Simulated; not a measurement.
**A ladder of settings on the unslipped end of a generalised stacking fault on (111) of Pb (72 atoms)**

One fixed geometry of the unslipped end of a generalised stacking fault on (111) of Pb (72 atoms) is solved on a ladder of settings. A setting counts as converged where the r.m.s. difference of forces stays under 1 % of the r.m.s. force.

Program: an electronic-structure code. Level of theory: Kohn-Sham DFT, PBE, PAW (set soft_2), plane waves. Results are calculated unless marked as measured.

Most raw output is cut from this account.

### 1. The structure

The cell holds 72 atoms: 72 Pb. Its edges and angles: a = 10.501 Å, b = 12.125 Å, c = 17.247 Å, α = 90.0°, β = 90.0°, γ = 90.0°. It derives from Pb (fcc). Fcc Pb (a = 4.95 Å), cell with z along [111], 3 x 2 x 2 periods; the third cell vector is tilted by 0.000 of 1/2[1-10] and lengthened by 0.1 Å, so the stacking has no slip; displaced by a Gaussian of 0.01 Å.

What the set-up can't give: The host structure and its lattice constant were typed by rule, without a check against the phase diagram. The levels lack spin–orbit coupling, which is large for the heavy elements here.

### 2. Plane-wave single point

This run is the reference for what follows, at a cutoff of 420 eV.

The input, input.yaml:

```yaml
crystal:
  lattice:
    - [10.50054, 0.0, 0.0]
    - [0.0, 12.12497, 0.0]
    - [0.0, 0.0, 17.2473]
  atoms:
    - { symbol: Pb, position: [0.83472, 0.74951, 0.99297] }
    - { symbol: Pb, position: [0.83436, 0.91538, 0.16576] }
    - { symbol: Pb, position: [0.49805, 0.74948, 0.99288] }
    - { symbol: Pb, position: [0.50067, 0.91666, 0.16512] }
    - { symbol: Pb, position: [0.66841, 0.50147, 0.99351] }
    - { symbol: Pb, position: [0.66733, 0.66583, 0.16485] }
    - { symbol: Pb, position: [0.66673, 0.83352, 0.3308] }
    - { symbol: Pb, position: [0.83229, 0.25174, 0.99383] }
[... 60 atom lines left out ...]
    - { symbol: Pb, position: [4.0e-05, 0.00015, 0.49743] }
    - { symbol: Pb, position: [0.99979, 0.16688, 0.66076] }
    - { symbol: Pb, position: [0.00071, 0.33389, 0.82808] }
    - { symbol: Pb, position: [0.16636, 0.08226, 0.82767] }
kpoints:
  mp_grid: { grid: [2, 2, 1] }
hamiltonian:
  xc: pbe
scf:
  occupations: { method: cold, width: 0.15 }
output:
  forces: true
  stress: true
  populations: intrinsic
  dos:
    method: { smearing: { sigma: 0.08 } }
    de: 0.1
    projected: { site_lists: { Pb: [Pb] } }
  eigenvalues: true
  write_density: true
  write_potential: true
  volumetric_format: npy
  elf: true
```

Run with:

```sh
dft run input.yaml --threads 8 --pin off --max-ram 15872MiB --backend cpu --events-out ev --progress --plain --runs-dir out
```

It took 87 s on 8 threads of Intel Xeon Platinum 8488C (Sapphire Rapids), shared host; peak memory 12 GiB; 11 min of CPU time.

The program notes that it cut back its work space to fit the memory limit.

Numbers from this run:

* free energy: -857260.5080 eV
* free energy per atom: -11906.3959 eV/atom
* SCF cycles: 8
* pressure: 2.455 GPa
* r.m.s. force component: 0.04695 eV/Å
* longest force: 0.1409 eV/Å
* Fermi energy: 11.02 eV
* levels partly filled by over 2 per cent: 33

The r.m.s. force component of 0.047 eV/Å and the pressure of 2.5 GPa set the scale for the differences below.

### 3. Support functions low

The cell is solved in localised support functions. The level low gives here a grid of 48×54×90 points and a radius of 4.66 Å.

This step: Kohn-Sham DFT, PBE, PAW (set soft_2), localised support functions (low).

input.yaml, the sections that differ from step 2:

```yaml
scf:
  occupations: { method: cold, width: 0.15 }
  eigensolver: { kind: { support_functions: { accuracy: low } } }
  mixing: { beta: 0.4 }
  max_iter: 150
output:
  forces: true
  stress: true
# crystal, kpoints, hamiltonian: as in step 2
```

It took 76 s on 8 threads; peak memory 3.7 GiB; 9.8 min of CPU time.

The program notes that the band table was not solved further than the SCF left it and it switched symmetry off.

Keys that differ from the reference: support_functions.accuracy = "low", scf.max_iter = 150 and scf.mixing.beta = 0.4.

Forces differ from the reference by 0.65 meV/Å r.m.s., 1.4 % of their size, over a tolerance of 1 %; the energy by -1.0 meV/atom and the pressure by +0.027 GPa.

### 4. Cutoff 200 eV

A lower cutoff means fewer plane waves; the question is what that does to the forces. It goes from 420 to 200 eV.

This step: Kohn-Sham DFT, PBE, PAW (set soft_2), plane waves.

input.yaml, the sections that differ from step 3:

```yaml
scf:
  occupations: { method: cold, width: 0.15 }
output:
  forces: true
  stress: true
  populations: true
  dos:
    method: { smearing: { sigma: 0.1 } }
    de: 0.1
    projected: { site_lists: { Pb: [Pb] } }
  eigenvalues: true
basis:
  ecutwfc: "200 eV"
# crystal, kpoints, hamiltonian: as in step 3
```

Run time: 33 s. Hardware: 8 threads; peak memory 7.9 GiB; 4.2 min of CPU time.

The program notes that the cutoff lies under the one recommended for these potentials.

Forces differ from the reference by 29 meV/Å r.m.s., 63 % of their size, far over a tolerance of 1 %; the energy by +5308 meV/atom and the pressure by +0.15 GPa. The setting is coarser than the default on purpose.

### 5. Functional r2SCAN (500 eV)

The meta-GGA r2SCAN uses the kinetic energy density as well as the density and its gradient. Besides, the cutoff goes from 420 to 500 eV.

This step: Kohn-Sham DFT, r2SCAN, PAW (set soft_2), plane waves.

input.yaml, the sections that differ from step 4:

```yaml
hamiltonian:
  xc: r2scan
output:
  forces: true
  stress: true
  populations: true
  dos:
    method: { smearing: { sigma: 0.15 } }
    de: 0.1
    projected: { site_lists: { Pb: [Pb] } }
  eigenvalues: true
# crystal, kpoints, scf: as in step 4
# basis: removed
```

It took 2.3 min on 8 threads; peak memory 12 GiB.

Forces differ from the reference by 9.7 meV/Å r.m.s., 21 % of their size; the pressure by -1.2 GPa. It took 2.3 min and 8 cycles; the reference's time can't be set against it, since the two runs asked for unlike analyses.

### 6. Dispersion D3(BJ)+ATM

Semilocal functionals miss long-range dispersion, so a term for it is added. Such a term doesn't depend on the density, so the levels stay.

This step: Kohn-Sham DFT, PBE+D3(BJ) with three-body term, PAW (set soft_2), plane waves.

input.yaml: that of step 5 with these lines changed.

```diff
@@ -10,3 +10,4 @@
 hamiltonian:
-  xc: r2scan
+  xc: pbe
+  dispersion: d3bjatm
 scf:
@@ -18,3 +19,3 @@
   dos:
-    method: { smearing: { sigma: 0.15 } }
+    method: { smearing: { sigma: 0.1 } }
     de: 0.1
```

Elapsed: 82 s, on 8 threads; peak memory 12 GiB; 10 min of CPU time.

Forces differ from the reference by 1.1 meV/Å r.m.s., 2.3 % of their size; the pressure by -2.0 GPa.

### 7. Functional revPBE

This functional strengthens the gradient correction of exchange, which tends to weaken binding against PBE.

This step: Kohn-Sham DFT, revPBE, PAW (set soft_2), plane waves.

input.yaml: that of step 6 with these lines changed.

```diff
@@ -10,4 +10,3 @@
 hamiltonian:
-  xc: pbe
-  dispersion: d3bjatm
+  xc: revpbe
 scf:
@@ -19,3 +18,3 @@
   dos:
-    method: { smearing: { sigma: 0.1 } }
+    method: { smearing: { sigma: 0.15 } }
     de: 0.1
```

Wall time 78 s (8 threads); peak memory 12 GiB.

Forces differ from the reference by 2.6 meV/Å r.m.s., 5.5 % of their size; the pressure by +1.2 GPa.

### 8. Cutoff 350 eV

The basis is cut, and this run measures the price in accuracy. It goes from 420 to 350 eV.

This step: Kohn-Sham DFT, PBE, PAW (set soft_2), plane waves.

input.yaml, the sections that differ from step 7:

```yaml
hamiltonian:
  xc: pbe
output:
  forces: true
  stress: true
  populations: true
  dos:
    method: { smearing: { sigma: 0.08 } }
    de: 0.1
    projected: { site_lists: { Pb: [Pb] } }
  eigenvalues: true
basis:
  ecutwfc: "350 eV"
# crystal, kpoints, scf: as in step 7
```

The job ended after 63 s (8 threads; peak memory 9.3 GiB; 8 min of CPU time).

Forces differ from the reference by 0.036 meV/Å r.m.s., 0.076 % of their size, well within a tolerance of 1 %; the energy by +1.5 meV/atom.

### 9. Support functions high

The cell is solved in localised support functions. The level high gives here a grid of 72×72×108 points and a radius of 5.58 Å.

This step: Kohn-Sham DFT, PBE, PAW (set soft_2), localised support functions (high).

input.yaml, the sections that differ from step 8:

```yaml
scf:
  occupations: { method: cold, width: 0.15 }
  eigensolver: { kind: { support_functions: { accuracy: high } } }
  mixing: { beta: 0.4 }
  max_iter: 150
output:
  forces: true
  stress: true
# crystal, kpoints, hamiltonian: as in step 8
# basis: removed
```

Elapsed: 12 min, on 8 threads; peak memory 10 GiB.

The program notes that the correction for the support functions is uncertain and the support functions were not fully converged.

Keys that differ from the reference: support_functions.accuracy = "high", scf.max_iter = 150 and scf.mixing.beta = 0.4.

Forces differ from the reference by 0.078 meV/Å r.m.s., 0.17 % of their size, well within a tolerance of 1 %; the energy by -0.86 meV/atom. It took 12 min and 37 cycles; the reference's time can't be set against it, since the two runs asked for unlike analyses.

### 10. Γ point alone

Γ alone is the cheapest sampling; it is sound only if the cell is large enough.

This step: Kohn-Sham DFT, PBE, PAW (set soft_2), plane waves.

input.yaml, the sections that differ from step 9:

```yaml
kpoints:
  mp_grid: { grid: [1, 1, 1] }
scf:
  occupations: { method: cold, width: 0.15 }
output:
  forces: true
  stress: true
  populations: intrinsic
  dos:
    method: { smearing: { sigma: 0.15 } }
    de: 0.1
    projected: { site_lists: { Pb: [Pb] } }
  eigenvalues: true
# crystal, hamiltonian: as in step 9
```

Wall time 16 s (8 threads); peak memory 3.4 GiB; 1.9 min of CPU time.

Forces differ from the reference by 25 meV/Å r.m.s., 53 % of their size, far over a tolerance of 1 %; the energy by -16 meV/atom and the pressure by +0.085 GPa. The setting is coarser than the default on purpose.

### 11. What each setting buys

Differences are against the plane-wave reference (Kohn-Sham DFT, PBE, PAW (set soft_2), plane waves), whose r.m.s. force component is 0.0469 eV/Å. Energies are set beside the reference only for runs with its functional, potentials and electron count. The program adds a Pulay correction for the finite basis to its stress, so pressure follows the cutoff otherwise than in a code without one. Times are for 8 threads of Intel Xeon Platinum 8488C (Sapphire Rapids), shared host. The reference's time includes the DOS, ELF and grids, which some other runs skip.

```csv
run,"Δ force, r.m.s. (meV/Å)",share of r.m.s. force (%),Δ energy (meV/atom),Δ pressure (GPa),cycles,time,host memory (GiB)
reference,-,-,-,-,8,87 s,12
support functions low,0.648,1.38,-1.01,0.0274,14,76 s,3.7
cutoff 200 eV,29.5,62.8,5308,0.153,8,33 s,7.9
functional r2SCAN (500 eV),9.73,20.7,-,-1.18,8,2.3 min,12
dispersion D3(BJ)+ATM,1.10,2.34,-,-1.96,8,82 s,12
functional revPBE,2.59,5.51,-,1.15,7,78 s,12
cutoff 350 eV,0.036,0.076,1.48,-0.0034,8,63 s,9.3
support functions high ¶,0.078,0.167,-0.864,0.0048,37,12 min,10
Γ point alone,25.0,53.2,-15.6,0.0848,8,16 s,3.4
```

¶ The program warns that the support functions of this run were not fully converged.

### 12. What the reference run shows

The comparisons rest on this run, so its electronic structure is set out here.

Length of the force by element:

```csv
element,coordination,atoms,mean length of the force (eV/Å),spread,least,most
Pb,all,72,0.0725,0.0368,0.0044,0.141
```

Intrinsic-atomic-orbital charges by element:

```csv
element,coordination,atoms,mean charge (e),spread,least,most
Pb,all,72,0,0.0015,-0.0039,0.0029
```

States in the cell by windows of 1 eV, zero at the Fermi level; the larger projections on atomic orbitals stand beside the total:

```csv
from (eV),to (eV),total,Pb p,Pb s,Pb d
-18,-17,503.2,1.2,0.4,501.5
-17,-16,216.8,0.3,0.0,216.5
-16,-12,0.0,0.0,0.0,0.0
-12,-11,7.3,1.6,5.6,0.0
-11,-10,14.6,4.6,9.9,0.0
-10,-9,25.5,7.7,17.7,0.1
-9,-8,39.0,8.2,30.4,0.3
-8,-7,43.7,4.6,38.7,0.2
-7,-6,14.0,0.3,13.6,0.0
-6,-5,0.0,0.0,0.0,0.0
-5,-4,2.5,2.5,0.0,0.0
-4,-3,19.8,18.8,0.6,0.1
-3,-2,49.9,44.6,4.4,0.2
-2,-1,49.2,39.7,8.4,0.2
-1,0,22.0,19.3,2.2,0.1
0,1,47.0,42.0,3.3,0.2
1,2,47.6,42.4,2.6,0.2
2,3,53.5,47.5,2.4,0.1
```

The curve was stored every 0.10 eV, coarse against its broadening of 0.08 eV, so these counts are rough.

The levels nearest the highest filled one (over half full), pooled over k-points and spins:

```csv
level less the highest filled one (eV),occupation
-0.0379,1.59
-0.0298,1.51
-0.009,1.31
-0.0071,1.29
-0.0021,1.24
0,1.22
0.0267,0.956
0.0399,0.831
0.0746,0.539
0.0808,0.494
0.105,0.34
0.111,0.311
```

Valence density in the cb plane at fractional x = 0.000, with atoms of Pb within 0.2 Å of it. It is the smooth field of the valence electrons, not physical close to the nuclei.

Ten steps, logarithmic in the rise over the least value, from '0' (0.04 × 1e0 e/Å³) to '9' (8.33 × 1e0 e/Å³), each cell a mean:
```
97410001000000111114789742101100000111112479
54210011100012332112456431001110001333211246
21000011100136775311122110001110124677521112
00000000001258997421010000000000135899631000
00000011111257997410011000001111125898631001
10000233321135654210111100123332113565321011
10002467642112221000011101257764211222100001
00013689963100000000000001369985310000000000
11012589863100000000011111368985210010000001
32111356531001110001233211245653100111000123
75311122210000110013577631112221000111001357
97420000000000000124799852100000000000012489
97410000000000111124799742100100000111112479
54210011100012332112455421001110001333211245
21000011100136775311122110001110124677521112
00000000001258997410000000000000125899731001
00000011111257986410010000001110125898631001
10001233321135654210111100123332113565321011
10012467642112221000011101257764211222100001
00013699863100100000000001379985210000000000
11013689853100100000011111368985210010000001
32112356531001110001233211245653100111000123
75311122210000110013577632112211000011001367
97420001000000000024799852100000000000012489
```
Columns run along c (17.2 Å), rows up along b (12.1 Å). Atoms in or near the plane, at fractional coordinates: Pb at (0.99, 0.50), Pb at (0.17, 0.67), Pb at (0.33, 0.83), Pb at (0.99, 0.00), Pb at (0.16, 0.17), Pb at (0.33, 0.33), Pb at (0.50, 0.50), Pb at (0.66, 0.67), Pb at (0.83, 0.83), Pb at (0.50, 0.00), Pb at (0.66, 0.17), Pb at (0.83, 0.33).

Electrostatic potential energy in the cb plane at fractional x = 0.000, with atoms of Pb within 0.2 Å of it. With pseudopotentials it is smooth inside the atoms' cores, unlike the true potential.

Values in eV, 13 rows by 16 columns, each cell a mean:
```
-15  12  12  13  12   9  11 -14 -17  11  12  13  12   9  11 -16
 11  13  12  13  -4 -23   3  11  11  13  12  13  -6 -23   5  11
 13  13  11  12  -6 -24   2  13  13  13  11  12  -9 -24   4  13
 13   9 -18  -5  11   6  12  13  12   7 -19  -3  10   7  13  13
 12   6 -23 -14  12  13  14  13  12   2 -23 -11  13  13  14  12
 -7  11   1   8  13  12  12  -7  -9  10   1   9  13  12  12  -8
-21  11  13  13  13  13  11 -20 -22  10  13  13  13  13  10 -21
  0  13  12  13   6  -8   9   0  -1  12  12  13   5  -8   9  -1
 13  14  13  13 -10 -23  -1  13  13  14  13  13 -12 -23   1  13
 12  12   0   7   3 -13   8  12  12  11  -1   8   3 -12   9  12
 13   4 -24 -13  12  12  14  13  13   2 -23 -11  12  12  14  13
  7   8 -17  -3  13  12  13   8   7   7 -18  -1  13  12  13   7
-19  11  11  13  13  13  11 -18 -21  10  11  13  13  13  11 -20
```
Columns run along c (17.2 Å; values clipped at the 3rd and 97th percentile), rows up along b (12.1 Å). Atoms in or near the plane, at fractional coordinates: Pb at (0.99, 0.50), Pb at (0.17, 0.67), Pb at (0.33, 0.83), Pb at (0.99, 0.00), Pb at (0.16, 0.17), Pb at (0.33, 0.33), Pb at (0.50, 0.50), Pb at (0.66, 0.67), Pb at (0.83, 0.83), Pb at (0.50, 0.00), Pb at (0.66, 0.17), Pb at (0.83, 0.33).

Intrinsic-atomic-orbital charges run from -0.00 to +0.00 e. Among metals such projection charges depend strongly on the orbitals used and are no measure of ionicity. Within 0.4 eV of the Fermi level the largest share is Pb p (89 % of the projected weight).

### 13. Distances and neighbours

Bonds and neighbours are counted at the geometry of the runs.

Density 11.3 g/cm³, 30.50 Å³ an atom.

Pair distribution function in bins of 0.1 Å:

```csv
r (Å),total
3.35,0.00
3.45,11.50
3.55,11.80
3.65,0.41
3.75,0.00
3.85,0.00
3.95,0.00
4.05,0.00
4.15,0.00
4.25,0.00
4.35,0.00
4.45,0.00
4.55,0.00
4.65,0.00
4.75,0.00
4.85,0.00
4.95,5.12
5.05,0.80
5.15,0.00
5.25,0.00
5.35,0.00
5.45,0.00
5.55,0.00
5.65,0.00
5.75,0.00
5.85,0.00
5.95,0.00
6.05,13.30
6.15,2.46
6.25,0.00
6.35,0.00
6.45,0.00
6.55,0.00
6.65,0.00
6.75,0.00
6.85,0.00
6.95,2.58
7.05,3.20
7.15,0.15
7.25,0.00
7.35,0.00
7.45,0.00
7.55,0.00
7.65,0.00
```

Bonds by pair of elements; cutoffs follow the first minimum of g(r), held within bounds set by covalent radii, and pairs that aren't listed don't count as bonded:

```csv
pair A-B,cutoff (Å),bonds,mean length (Å),spread (Å),shortest (Å),B about A,A about B
Pb-Pb,3.98,432,3.51,0.029,3.45,12,12
```

How many atoms have how many bonded neighbours:

```csv
element,mean,12
Pb,12,72
```

The first maximum of g(r) stands at about 3.51 Å. With the cutoffs above, all Pb atoms have 12 bonded neighbours.

Local excerpt of 13 atoms (numbers count through the whole input) about Pb36, which bears the longest force; x, y, z are measured from there.

```csv
atom,x,y,z,distance (Å),bonds,intrinsic-atomic-orbital charge (e),Fx,Fy,Fz (eV/Å)
Pb36,0.00,0.00,0.00,0.00,12,0.00,-0.023,-0.039,0.133
Pb67,1.74,0.98,-2.84,3.47,12,0.00,0.018,0.019,-0.018
Pb71,-1.75,0.99,-2.84,3.48,12,0.00,-0.021,-0.010,-0.019
Pb15,1.76,3.01,0.01,3.49,12,0.00,-0.011,-0.006,0.090
Pb33,-1.76,3.01,0.01,3.49,12,0.00,0.053,-0.010,0.113
Pb18,3.50,-0.03,0.00,3.50,12,0.00,0.008,-0.010,0.132
Pb55,-1.75,-3.05,0.01,3.51,12,0.00,0.005,-0.006,0.098
Pb72,-0.01,-2.06,-2.85,3.51,12,0.00,-0.010,0.036,0.004
Pb8,-3.52,0.00,0.02,3.52,12,0.00,0.012,-0.033,0.097
Pb41,1.76,-3.06,0.01,3.53,12,0.00,-0.023,0.024,0.109
Pb37,0.00,1.98,2.97,3.57,12,0.00,-0.036,0.033,-0.092
Pb56,-1.77,-1.04,2.96,3.60,12,0.00,0.030,0.014,-0.093
Pb42,1.74,-1.04,2.98,3.61,12,0.00,0.002,-0.016,-0.116
```

The column of bonds counts only the pairs Pb-Pb within 3.98 Å; other neighbours, such as metal atoms beside each other in a compound, aren't counted, and periodic images can show an atom twice.

### 14. What came out

| Property | Result |
| --- | --- |
| free energy per atom | -11906.3959 eV/atom |
| density | 11.28 g/cm³ |
| pressure | 2.455 GPa |
| r.m.s. force component | 0.04695 eV/Å |
| wall time of the 9 DFT runs | 22 min |

No finished run tests a higher cutoff or a denser k-mesh on its own, so convergence there is open, and in a cell without a clear gap sampling can be the largest error. Of the numerical variants, cutoff 350 eV (0.076 %) and support functions high (0.17 %) stay within 1 % of the reference; support functions low (1.4 %), Γ point alone (53 %) and cutoff 200 eV (63 %) lie over 1 %. Among the changes of functional, dispersion, potentials or spin set against this reference, functional r2SCAN (500 eV) moves the forces most, by 9.7 meV/Å r.m.s. (21 %). Differences between support functions and plane waves include what basis error the plane-wave run still has.

33 levels are partly filled, by over 2 % (on the run's k-points), as in a metal. With the cutoffs above, all Pb atoms have 12 bonded neighbours.

**Limits.** The pressure of 2.5 GPa means that a free cell would grow at this level.

[Logs are printed without paths, hosts, clocks, repeated set-up lines and the standing remarks that a program may print on its own settings, such as how far it seeks lower states.]

[Hosts, paths, dates, database ids (printed as entryN), source tags and the programs' standing remarks are cut or masked in the printed files.]
